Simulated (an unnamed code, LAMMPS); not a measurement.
# Molecular dynamics of glassy 72P2O5-17MgO-6Fe2O3-6ZrO2 (mol %) (105 atoms), part 2 of 3

Wanted: a short trajectory of glassy 72P2O5-17MgO-6Fe2O3-6ZrO2 (mol %) (105 atoms) with its pair distributions.

unnamed code; Kohn-Sham DFT, PBE, PAW (set soft_2), plane waves.

The cell: 26 P, 3 Mg, 2 Fe, 1 Zr and 73 O. The quench rate of 10 K/ps far exceeds what a furnace or splat quench reaches. The network of bonds at the start is that of the classical potential that made the cell. Without a Hubbard term or exact exchange, open shells on Fe are likely too delocalised. Only the Γ point is sampled, in a cell whose shortest periodic width is 11 Å.

So far. Step 3 (Dynamics started at 300 K): Mean square displacement from the first frame to the last: P 0.050 Å², Mg 0.18 Å², Fe 0.056 Å², Zr 0.023 Å², O 0.12 Å².

## (3) Dynamics started at 300 K (continued)

Mean square displacement against time lag:

```
time lag (fs)  Fe (Å²)  Mg (Å²)   O (Å²)   P (Å²)  Zr (Å²)
          1.0   1.9e-5   5.9e-5   7.7e-5   4.7e-5   7.6e-6
          2.0   7.6e-5   2.4e-4   3.1e-4   1.9e-4   3.0e-5
          4.0   3.1e-4   9.5e-4  0.00122   7.5e-4   1.2e-4
          6.0   6.9e-4  0.00215  0.00270  0.00165   2.7e-4
          8.0  0.00123  0.00383  0.00469  0.00286   4.9e-4
          9.0  0.00156  0.00484  0.00585  0.00356   6.1e-4
         11.0  0.00232  0.00723  0.00845  0.00510   9.1e-4
         13.0  0.00322   0.0101   0.0113  0.00678  0.00127
         15.0  0.00425   0.0134   0.0145  0.00854  0.00168
         16.0  0.00481   0.0152   0.0161  0.00943  0.00190
         18.0  0.00600   0.0192   0.0194   0.0112  0.00239
         20.0  0.00729   0.0236   0.0227   0.0129  0.00292
         22.0  0.00866   0.0284   0.0261   0.0146  0.00349
         23.0  0.00937   0.0309   0.0278   0.0154  0.00379
         25.0   0.0108   0.0363   0.0311   0.0169  0.00442
         27.0   0.0123   0.0420   0.0344   0.0183  0.00507
         29.0   0.0139   0.0480   0.0376   0.0196  0.00576
         30.0   0.0147   0.0512   0.0392   0.0203  0.00611
         32.0   0.0162   0.0577   0.0423   0.0214  0.00682
         34.0   0.0178   0.0644   0.0454   0.0225  0.00755
         36.0   0.0194   0.0714   0.0483   0.0235  0.00828
         37.0   0.0202   0.0750   0.0498   0.0239  0.00865
         39.0   0.0218   0.0823   0.0527   0.0247  0.00939
         41.0   0.0234   0.0897   0.0554   0.0253   0.0101
         43.0   0.0250   0.0972   0.0581   0.0259   0.0109
```

Over the second half of 86 fs the temperature averages 548 K with swings of 30 K r.m.s. The conserved energy stays within 0.14 meV/atom, peak to peak. From first frame to last Mg has the largest mean square displacement, 0.18 Å² at the end; the farthest move is 0.63 Å. The mean temperature of 548 K lies well off the 300 K of the input, so the thermostat hasn't yet brought the run to equilibrium. The count of bonds goes from 138 in the first frame to 138 in the last, by one set of cutoffs: 2 pairs passed out of them and 2 came within. The run spans 0.09 ps, too short for its means to be equilibrium values.

## (4) Local order late in the run

The g(r) is a mean over the second half; what follows it is taken at the last frame.

Density 2.62 g/cm³, 13.58 Å³ an atom.

Mean of 16 frames. g(r), total and by pair (bins of 0.2 Å):

```
r (Å)  total   O-O   O-P  O-Mg  O-Fe  O-Zr   P-P
 1.40   0.99  0.00  2.89  0.00  0.00  0.00  0.00
 1.60   3.19  0.00  9.23  0.00  0.00  0.00  0.00
 1.80   0.35  0.00  0.69  0.97  2.84  0.00  0.00
 2.00   0.37  0.00  0.08  3.92  3.57  7.15  0.00
 2.20   0.28  0.09  0.04  2.71  2.50  3.56  0.00
 2.40   1.11  2.15  0.08  0.35  1.24  0.00  0.00
 2.60   1.68  3.38  0.05  0.31  0.33  0.00  0.00
 2.80   0.51  0.99  0.03  0.08  0.22  0.00  0.24
 3.00   0.76  1.00  0.29  0.35  0.00  0.00  2.50
 3.20   0.87  0.80  0.59  0.31  0.00  0.00  2.88
 3.40   0.76  0.66  0.86  0.69  0.53  0.08  0.26
 3.60   0.93  0.58  1.44  0.73  0.61  1.50  0.20
 3.80   1.03  0.53  1.90  1.24  0.62  0.82  0.45
 4.00   1.23  0.78  2.05  0.93  0.71  0.91  1.12
 4.20   1.12  1.04  1.29  0.90  1.82  1.78  0.76
 4.40   1.06  1.05  0.84  1.80  2.24  1.92  1.42
 4.60   1.13  1.31  0.73  1.60  1.14  2.08  1.60
 4.80   1.12  1.36  0.74  1.54  1.38  0.83  1.07
 5.00   1.00  1.27  0.59  0.90  0.80  0.52  1.36
 5.20   1.09  1.14  0.99  0.84  0.56  0.83  1.47
 5.40   0.96  0.86  1.13  0.77  0.39  0.50  1.05
```

Bonds by pair of elements; cutoffs follow the first minimum of g(r), held within bounds set by covalent radii, and pairs that aren't listed don't count as bonded:

```
pair A-B  cutoff (Å)  bonds  mean length (Å)  spread (Å)  shortest (Å)  B about A  A about B
     O-P        2.11    107             1.59       0.089          1.42       1.47       4.12
    O-Mg        2.48     14             2.10        0.17          1.85      0.192       4.67
    O-Fe        2.63     11             2.09        0.18          1.85      0.151        5.5
    O-Zr        2.82      6             2.10       0.049          2.02      0.082          6
```

How many atoms have how many bonded neighbours:

```
element  mean   1   2  3   4  5  6
     Fe   5.5   0   0  0   0  1  1
     Mg  4.67   0   0  0   1  2  0
      O  1.89  10  61  2   0  0  0
      P  4.12   0   0  0  24  1  1
     Zr     6   0   0  0   0  0  1
```

Bond angles, per cent of each kind in bins of 5°:

```
angle (°)  O-P-O  P-O-P  O-Mg-O  O-Fe-O  O-Zr-O
    70–75    0.0    0.0     3.9     0.0     0.0
    75–80    1.2    0.0    11.5     8.0     6.7
    80–85    0.6    0.0     7.7     8.0     0.0
    85–90    4.1    0.0     3.9    24.0    33.3
    90–95    4.1    0.0    15.4    24.0    20.0
   95–100   10.7    0.0    15.4     8.0    13.3
  100–105   19.5    0.0     0.0     0.0     6.7
  105–110   20.1    0.0     7.7     4.0     0.0
  110–115   18.9    0.0     3.9     0.0     0.0
  115–120    6.5    5.9     7.7     4.0     0.0
  120–125    5.9    2.9     0.0     0.0     0.0
  125–130    4.7    0.0     0.0     0.0     0.0
  130–135    0.0    8.8     7.7     0.0     0.0
  135–140    1.2    8.8     0.0     0.0     0.0
  140–145    0.0   14.7     0.0     0.0     0.0
  145–150    0.0   35.3     7.7     0.0     0.0
  150–155    0.0    2.9     0.0     4.0     0.0
  155–160    0.6    2.9     0.0     4.0     0.0
  160–165    0.0    8.8     0.0     4.0     6.7
  165–170    0.6    8.8     7.7     0.0     0.0
  170–175    1.2    0.0     0.0     4.0    13.3
  175–180    0.0    0.0     0.0     4.0     0.0
```

Bond angles (no mean is given where the spread exceeds 20°):

```
 angle  count  mean (°)  spread (°)
 O-P-O    169       109        13.9
 P-O-P     34       146        12.4
O-Mg-O     26         -           -
O-Fe-O     25         -           -
O-Zr-O     15         -           -
```

Oxygen atoms by the number of network formers (Si, P, Ge, B, Al, As, Ga) bound to them:

```
network formers bound to O  O atoms  per cent
                         0        0         0
                         1       39      53.4
                         2       34      46.6
```

Network units: each former by its oxygen neighbours and how many of them bridge to another former:

```
former  O neighbours  bridging O  atoms
     P             4           1      2
     P             4           2     11
     P             4           3      9
     P             4           4      2
     P             5           3      1
     P             6           6      1
```

Bond length by coordination (bonds to H left out):

```
element  coordination  atoms  mean bond length (Å)
     Fe             5      1                  2.02
     Fe             6      1                  2.14
     Mg             4      1                  1.98
     Mg             5      2                  2.15
      O             1     10                  1.48
      O             2     61                  1.71
      O             3      2                  1.98
      P             4     24                  1.58
      P             5      1                  1.66
      P             6      1                  1.70
```

Rings of the network by King's shortest-path rule, up to 12 atoms, one path for each pair of neighbours; H, halogens, alkali and alkaline-earth atoms are left out, and the last column divides by all other atoms, bonded or not:

```
ring size (atoms)  rings  per network atom
                8      8             0.078
               10      5             0.049
               12     14             0.137
```

For some of the pairs, g(r) has its first main peak near 2.5 Å (O-O), 1.6 Å (O-P), 2.1 Å (O-Mg), 1.9 Å (O-Fe), 2.1 Å (O-Zr) and 3.1 Å (P-P). By these cutoffs 50 % of Fe atoms have 5 and as many 6, 67 % of Mg atoms have 5, 84 % of O atoms have 2 and 92 % of P atoms have 4 bonded neighbours. The O-P-O angle averages 109° with a spread of 14°. Counting bonds to P alone, not to Fe and Zr, 47 % of the oxygens join two of these atoms and 53 % one. The commonest P unit has 4 oxygens, 2 of them shared with other formers (11 of 26 atoms). Rings of 12 atoms are the most common (52 % of those counted); sizes run from 8 to 12, where the search stops.

## (5) Single point at the last frame

The last frame is solved again with fuller output, to read the electronic structure of a thermally displaced geometry.

input.yaml reads:

```yaml
crystal:
  lattice:
    - [11.25485, 0.0, 0.0]
    - [0.0, 11.25485, 0.0]
    - [0.0, 0.0, 11.25485]
  atoms:
    - { symbol: P, position: [0.38643, 0.56283, 0.33141] }
    - { symbol: P, position: [0.00185, 0.97531, 0.08298] }
    - { symbol: P, position: [0.18979, 0.11684, 0.67653] }
    - { symbol: P, position: [0.75622, 0.31193, 0.17906] }
    - { symbol: P, position: [0.60959, 0.05448, 0.54399] }
    - { symbol: P, position: [0.38394, 0.15229, 0.95544] }
    - { symbol: P, position: [0.39276, 0.92074, 0.63437] }
    - { symbol: P, position: [0.19771, 0.34401, 0.57102] }
    - { symbol: P, position: [0.043, 0.63866, 0.30759] }
    - { symbol: P, position: [0.41718, 0.50317, 0.0182] }
    - { symbol: P, position: [0.66174, 0.78795, 0.90038] }
    - { symbol: P, position: [0.63454, 0.4997, 0.36073] }
    - { symbol: P, position: [0.92373, 0.30761, 0.54683] }
    - { symbol: P, position: [0.79641, 0.7258, 0.41969] }
    - { symbol: P, position: [0.02213, 0.37943, 0.1993] }
    - { symbol: P, position: [0.32375, 0.7949, 0.18771] }
    - { symbol: P, position: [0.52549, 0.5694, 0.77356] }
    - { symbol: P, position: [0.83972, 0.61517, 0.02013] }
    - { symbol: P, position: [0.99763, 0.04893, 0.4768] }
    - { symbol: P, position: [0.102, 0.72618, 0.03729] }
    - { symbol: P, position: [0.98924, 0.1151, 0.8531] }
    - { symbol: P, position: [0.11154, 0.78291, 0.77594] }
    - { symbol: P, position: [0.64715, 0.2264, 0.93371] }
    - { symbol: P, position: [0.1977, 0.01846, 0.28627] }
    - { symbol: P, position: [0.13937, 0.48275, 0.98779] }
    - { symbol: P, position: [0.53363, 0.94588, 0.09011] }
    - { symbol: Mg, position: [0.6598, 0.354, 0.62989] }
    - { symbol: Mg, position: [0.87386, 0.38324, 0.8324] }
    - { symbol: Mg, position: [0.24977, 0.28636, 0.2819] }
    - { symbol: Fe, position: [0.29203, 0.64609, 0.59522], spin: -5.0 }
    - { symbol: Fe, position: [0.76631, 0.01949, 0.30095], spin: -5.0 }
    - { symbol: Zr, position: [0.85328, 0.88191, 0.67263] }
    - { symbol: O, position: [0.69516, 0.10247, 0.94977] }
    - { symbol: O, position: [0.62751, 0.50575, 0.71956] }
    - { symbol: O, position: [0.6422, 0.05, 0.40423] }
    - { symbol: O, position: [0.15487, 0.59395, 0.07369] }
    - { symbol: O, position: [0.89501, 0.3711, 0.43233] }
    - { symbol: O, position: [0.289, 0.11128, 0.27826] }
    - { symbol: O, position: [0.15618, 0.71766, 0.89942] }
    - { symbol: O, position: [0.74635, 0.2076, 0.25746] }
    - { symbol: O, position: [0.88389, 0.96927, 0.12697] }
    - { symbol: O, position: [0.27867, 0.03145, 0.62207] }
    - { symbol: O, position: [0.51174, 0.23098, 0.94419] }
    - { symbol: O, position: [0.4833, 0.48506, 0.88181] }
    - { symbol: O, position: [0.90493, 0.16593, 0.52084] }
    - { symbol: O, position: [0.48806, 0.9836, 0.5447] }
    - { symbol: O, position: [0.5647, 0.85526, 0.97627] }
    - { symbol: O, position: [0.09001, 0.10592, 0.58511] }
    - { symbol: O, position: [0.23805, 0.45698, 0.62827] }
    - { symbol: O, position: [0.31822, 0.21512, 0.05166] }
    - { symbol: O, position: [0.73644, 0.85164, 0.81149] }
    - { symbol: O, position: [0.13669, 0.02549, 0.40965] }
    - { symbol: O, position: [0.4754, 0.415, 0.09302] }
    - { symbol: O, position: [0.34451, 0.12335, 0.83498] }
    - { symbol: O, position: [0.41265, 0.63144, 0.03845] }
    - { symbol: O, position: [0.71075, 0.43803, 0.25428] }
    - { symbol: O, position: [0.59611, 0.42155, 0.46353] }
    - { symbol: O, position: [0.62852, 0.00026, 0.16559] }
    - { symbol: O, position: [0.95611, 0.2408, 0.88026] }
    - { symbol: O, position: [0.45267, 0.85177, 0.16931] }
    - { symbol: O, position: [0.9693, 0.77425, 0.76583] }
    - { symbol: O, position: [0.35097, 0.69217, 0.26912] }
    - { symbol: O, position: [0.15674, 0.90963, 0.76515] }
    - { symbol: O, position: [0.06704, 0.47702, 0.87985] }
    - { symbol: O, position: [0.83053, 0.59365, 0.1454] }
    - { symbol: O, position: [0.05613, 0.33729, 0.59817] }
    - { symbol: O, position: [0.81418, 0.5196, 0.92944] }
    - { symbol: O, position: [0.80913, 0.74311, 0.55396] }
    - { symbol: O, position: [0.52954, 0.57152, 0.28425] }
    - { symbol: O, position: [0.2785, 0.45473, 0.97508] }
    - { symbol: O, position: [0.427, 0.01749, 0.03058] }
    - { symbol: O, position: [0.10199, 0.37842, 0.08163] }
    - { symbol: O, position: [0.02485, 0.06766, 0.98152] }
    - { symbol: O, position: [0.71794, 0.60192, 0.4115] }
    - { symbol: O, position: [0.22445, 0.30294, 0.44692] }
    - { symbol: O, position: [0.44634, 0.91109, 0.75645] }
    - { symbol: O, position: [0.2483, 0.24546, 0.67083] }
    - { symbol: O, position: [0.12611, 0.62566, 0.4086] }
    [... 21 atom lines left out ...]
    - { symbol: O, position: [0.08588, 0.29773, 0.28646] }
    - { symbol: O, position: [0.31546, 0.46749, 0.27325] }
    - { symbol: O, position: [0.91875, 0.03266, 0.77397] }
    - { symbol: O, position: [0.70101, 0.98103, 0.61937] }
    - { symbol: O, position: [0.41812, 0.62131, 0.71061] }
    - { symbol: O, position: [0.15486, 0.70354, 0.67195] }
magnetization:
  spin_polarized: true
kpoints:
  mp_grid: { grid: [1, 1, 1] }
hamiltonian:
  xc: pbe
scf:
  occupations: { method: gaussian, width: 0.05 }
output:
  forces: true
  stress: true
  populations: true
  dos:
    method: { smearing: { sigma: 0.15 } }
    de: 0.1
    projected: { site_lists: { Fe: [Fe], Mg: [Mg], O: [O], P: [P], Zr: [Zr] } }
  eigenvalues: true
  write_density: true
  write_potential: true
  volumetric_format: npy
```

On the command line:

```sh
> dft run input.yaml --threads 8 --pin off --max-ram 15872MiB --backend cpu --events-out ev --progress --plain --runs-dir out
```

Numbers of over 12 decimals in the logs are rounded to 6 here.

What it wrote:

```text
[...]
Crystal: 105 atoms, lattice volume = 1425.670 Å³
Basis set: ecut = 420 eV, 27825 PW (Γ), exchange–correlation on 160×160×160 points (8 copies of the dense FFT grid, shifted against one another)
Bands: 431, of which v1, the nominal top of the filled ones, is band 321 counted from 1 (320 counted from 0)
Symmetry: 1 space group operations
[...]
k-points: 1
[...]
Starting moments: Σ|m| = 10 μB on 2 of 105 sites
[...]
SCF iter   1: F=—  HF=-80117.082443 eV  |F-HF|=—  |Δ(HF+E_count)|=         —  Δρ=1.62e-1 (↑1.62e-1 ↓5.77e-2)  dr2=8.81e2  dr2_m=6.50e1  M=-0.015 μB ∫|m|=0.770 μB  β_m=0.30  ethr=3.10e-3  ⟨swp⟩=6.0  Hψ=3750  notcnv=0  defer=179
[...]
SCF iter  21: F=-80010.995294 eV  HF=-80010.995294 eV  |F-HF|=1.02e-8  |Δ(HF+E_count)|=   1.37e-8  Δρ=6.65e-7 (↑6.65e-7 ↓3.09e-7)  dr2=1.38e-8  dr2_m=7.84e-10  M=-9.999 μB ∫|m|=10.114 μB  ethr=1.56e-11  ⟨swp⟩=26.5  Hψ=8908  notcnv=0
SCF 1 converged in 21 iterations: F = -80010.995294 eV  dr2 = 1.38e-8
[...]
WARN: The input density's exchange-correlation potential varies sharply where the density is thin. Do not read a vacuum level from v_tot or v_xc, or from such a field of the output density. On a cell that repeats whose density bears no net charge and no dipole along the vacuum's axis use v_es (v_loc + v_h of the components); [...]
SCF converged after 21 iterations
Magnetization: -9.9994 μB (316.0003 up, 325.9997 down)
Absolute magnetization: 10.1152 μB (∫|ρ↑−ρ↓|, with the PAW one-centre terms)
[...]
Per-site moments (μB) at R_I (Å): [(-0.00448199, 0.614320), (-0.000834013, 0.585158), (-0.000645109, 0.625584), (-0.0027108, 0.607612), (-0.00384186, 0.626420), [...]
Free energy (F): -80010.995294 eV
[...]
Internal energy: -80010.995116 eV  (E = F + TS)
E sigma→0 (E₀):  -80010.995205 eV
Entropy (-TS):   -0.000178 eV (-0.002 meV/atom)
Fermi energy:    3.617038 eV
[...]
--- Forces (eV/Å), atoms counted from 1 ---
  atom   1  P      0.69134985     1.24415957    -0.57679785
  atom   2  P      4.38677612     0.01801574    -0.50166524
  atom   3  P      0.26039995     0.18924695     0.65828321
  atom   4  P     -0.34698101     1.46375462     1.42642737
  atom   5  P      0.97531321     0.58382709    -0.15917754
  atom   6  P      0.91916680     1.02051248     1.95736546
  atom   7  P      0.38731277     0.79543142     1.17868360
  atom   8  P      0.03808586    -0.08194202     0.98551122
  atom   9  P     -1.70358502    -0.90685499     0.74891583
  atom  10  P     -0.28847199    -0.54721236    -2.59366994
  atom  11  P     -0.73522757    -3.48997388     1.47448009
  atom  12  P      0.79103311    -0.25492779    -0.55629944
  atom  13  P     -0.50164722     1.04754008    -0.78824336
  atom  14  P      0.63958509    -1.48340885    -2.10210182
[...]
atom 104  O      0.23662371    -0.10967871    -0.48321328
  atom 105  O      0.65259696    -0.64090841     0.19244138
  max |Σ_I F_I| component: 5.79e-5 eV/Å
--- Stress (GPa, compression-positive) ---
       -3.621605      -0.104250      -1.630279
       -0.104249      -2.387797      -1.785496
       -1.630276      -1.785493      -3.546938
  P = ⅓ Tr σ = -3.1854 GPa (-31.854 kbar)
--- Band table (eV) ---
[...]
--- Löwdin populations: 105 sites ---
  site symbol       q [e]    m [muB]
     0      P      2.8489    -0.0100
     1      P      2.7567    -0.0019
     2      P      2.7680    -0.0013
[...]
104      O      6.7689    -0.2620
  spilling = 0.015945 (of n_electrons = 642.000000)
```

The job ended after 29 s (8 threads of Intel Xeon Platinum 8488C (Sapphire Rapids), shared host; peak memory 3.6 GiB).

The program notes that the stability of the SCF solution was not settled and the exchange-correlation potential is rough where the density is thin.

The run gave:

| Quantity | Value |
| --- | --- |
| free energy | -80010.9953 eV |
| free energy per atom | -762.0095 eV/atom |
| SCF cycles | 21 |
| pressure | -3.185 GPa |
| r.m.s. force component | 0.9986 eV/Å |
| longest force | 4.415 eV/Å |
| Fermi energy | 3.617 eV |
| gap (highest filled to lowest empty level) | 0.2316 eV |
| total moment | -9.999 μB |
| absolute moment | 10.12 μB |
| spilling of the projection | 0.01595 |

Neighbours are counted within 2.11 Å (O-P), 2.48 Å (O-Mg), 2.63 Å (O-Fe), 2.82 Å (O-Zr), the cutoffs taken from the dynamics.

Length of the force by element and coordination:

```
element  coordination  atoms  mean length of the force (eV/Å)  spread  least   most
     Fe           all      2                            0.679   0.335  0.344   1.01
     Fe             5      1                             1.01       0   1.01   1.01
     Fe             6      1                            0.344       0  0.344  0.344
     Mg           all      3                             1.15   0.734  0.496   2.18
     Mg             4      1                             2.18       0   2.18   2.18
     Mg             5      2                            0.642   0.147  0.496  0.789
      O           all     73                             1.30   0.706  0.314   3.81
      O             1     10                             1.44   0.589  0.567   2.26
      O             2     61                             1.27   0.721  0.314   3.81
      O             3      2                             1.41   0.658  0.748   2.06
      P           all     26                             2.18   0.967  0.733   4.42
      P             4     24                             2.20    1.00  0.733   4.42
      P             5      1                             2.18       0   2.18   2.18
      P             6      1                             1.65       0   1.65   1.65
     Zr           all      1                            0.769       0  0.769  0.769
```

Löwdin charges by element and coordination (they lack the spilled electrons, 0.097 e an atom on average):

```
element  coordination  atoms  mean charge (e)  spread   least    most
     Fe           all      2             1.60  0.0091    1.59    1.61
     Fe             5      1             1.61       0    1.61    1.61
     Fe             6      1             1.59       0    1.59    1.59
     Mg           all      3             1.65  0.0081    1.65    1.66
     Mg             4      1             1.66       0    1.66    1.66
     Mg             5      2             1.65  1.0e-4    1.65    1.65
      O           all     73           -0.766  0.0699  -0.991  -0.656
      O             1     10           -0.809  0.0315  -0.853  -0.751
      O             2     61           -0.752  0.0631  -0.916  -0.656
      O             3      2           -0.955  0.0361  -0.991  -0.918
      P           all     26             2.17  0.0451    2.09    2.25
      P             4     24             2.17  0.0465    2.09    2.25
      P             5      1             2.15       0    2.15    2.15
      P             6      1             2.14       0    2.14    2.14
     Zr           all      1             1.63       0    1.63    1.63
```

(Continued in part 3 of 3.)

[Logs are printed without paths, hosts, clocks, repeated set-up lines and the standing remarks that a program may print on its own settings, such as how far it seeks lower states.]

[Hosts, paths, dates, database ids (printed as entryN), source tags and the programs' standing remarks are cut or masked in the printed files.]
